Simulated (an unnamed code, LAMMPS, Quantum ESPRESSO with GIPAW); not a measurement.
# What 73Ge and 39K NMR sees in a model thiogermanate glass

The model is a thiogermanate glass of 27 atoms, Ge7K4S16, relaxed by DFT.

```xyz
27
Lattice="8.5748 0.7177 0.3386 0.7177 8.8212 0.0906 0.3386 0.0906 9.0251" Properties=species:S:1:pos:R:3 pbc="T T T"
Ge    3.5264    5.7876    3.8849
Ge    2.3787    3.8365    1.6282
Ge    1.0517    3.0627    7.6579
Ge    6.7184    2.1551    3.4670
Ge    8.8211    8.4566    5.7274
Ge    7.1094    5.3775    4.9374
Ge    4.0350    0.8927    2.7165
K     5.3870    2.8275    8.0130
K     1.9498    8.2996    8.7981
K     5.0661    8.2378    6.3019
K     7.0238    6.3587    0.7387
S     7.4715    7.4776    4.1640
S     2.2040    1.6004    1.5730
S     4.7298    2.0256    4.5746
S     4.9287    5.2178    5.5890
S     2.0966    4.8911    8.7078
S     7.9617    2.8333    0.4574
S     4.4905    4.3806    1.9637
S     4.3810    7.4510    2.5124
S     8.5471    1.6011    4.6000
S     1.6118    4.6424    3.5742
S     7.4593    4.2774    2.9911
S     2.4401    1.8257    6.6157
S     6.0252    1.0161    1.6145
S     7.7534    4.7883    6.9979
S     7.7950    8.7309    7.6181
S     2.2902    6.8786    5.7174
```

Atoms are numbered through the whole cell, in this order.

| atom | surroundings | further | mean bond (Å) | bridge angle (°) |
| --- | --- | --- | --- | --- |
| Ge1 | Ge[5] | next 4 Ge (a shared edge) | 2.377 | 108 |
| Ge2 | Ge[4] | next 3 Ge (a shared edge) | 2.237 | 95 |
| Ge3 | Ge[4] | next 2 Ge | 2.251 | 119 |
| Ge4 | Ge[4] | next 3 Ge (a shared edge) | 2.270 | 94 |
| Ge5 | Ge[4] | next 3 Ge | 2.241 | 111 |
| Ge6 | Ge[4] | next 4 Ge | 2.262 | 114 |
| Ge7 | Ge[4] | next 3 Ge (a shared edge) | 2.287 | 101 |
| K8 | K[9] | - | 3.447 | - |
| K9 | K[7] | - | 3.367 | - |
| K10 | K[7] | - | 3.252 | - |
| K11 | K[9] | - | 3.413 | - |

**Question.** What NMR parameters does DFT with PBE give for these sites (GIPAW shieldings, PAW field gradients)?

σ_iso holds no macroscopic shape term. C_Q is for 73Ge and 39K.

| atom | σ_iso (ppm) | span (ppm) | C_Q (MHz) | η_Q |
| --- | --- | --- | --- | --- |
| Ge1 | 1330 | 638 | 29.6 | 0.60 |
| Ge2 | 1191 | 312 | -12.92 | 0.36 |
| Ge3 | 1149 | 570 | 59.3 | 0.55 |
| Ge4 | 1167 | 456 | 23.2 | 0.31 |
| Ge5 | 1151 | 327 | 27.6 | 0.61 |
| Ge6 | 1204 | 151 | 19.97 | 0.98 |
| Ge7 | 1197 | 404 | 15.50 | 0.93 |
| K8 | 1197.2 | 30.1 | -2.25 | 0.45 |
| K9 | 1185.9 | 36.4 | 2.32 | 0.57 |
| K10 | 1134.6 | 89.7 | 3.74 | 0.48 |
| K11 | 1179.1 | 52.0 | -2.72 | 1.00 |

Higher coordination shields Ge: the mean shift (read from the shieldings) drops by 153 ppm for each further neighbour, judged on single atoms in some classes. The shares of structural units belong to this one small cell, cooled at 100 K/ps, and are not those of a real glass; strain and the lack of motion tend to raise C_Q of tetrahedral and modifier sites. The network was inherited from an oxide model and only relaxed after the swap, so homopolar bonds and edge-sharing tetrahedra are likely too rare. The k mesh (2×2×2, shifted) is coarse and was not converged for this cell.

Source: calculation with the unnamed code and Quantum ESPRESSO with GIPAW.

Wall times in the study that this comes from, which may hold more runs than are used here (PBE, K4Ge7S16, 27 atoms, k-mesh 2×2×2), on shared hosts:

| program | run | cutoff | hardware | wall time |
| --- | --- | --- | --- | --- |
| unnamed code | SCF and fields at the nuclei | 420 eV | 4 threads of Arm Neoverse V2 | 20 s |

Each time is that of one step. Some steps read the files of earlier runs, which need not all be listed here.

[Logs are printed without paths, hosts, clocks, repeated set-up lines and the standing remarks that a program may print on its own settings, such as how far it seeks lower states.]

[Hosts, paths, dates, database ids (printed as entryN), source tags and the programs' standing remarks are cut or masked in the printed files.]

[Where a shifted k mesh is named, it is that of the shielding runs; field gradients and relaxations by the unnamed code can have run on the unshifted mesh.]

[This study's Quantum ESPRESSO runs used a patched development version (8.0dev).]
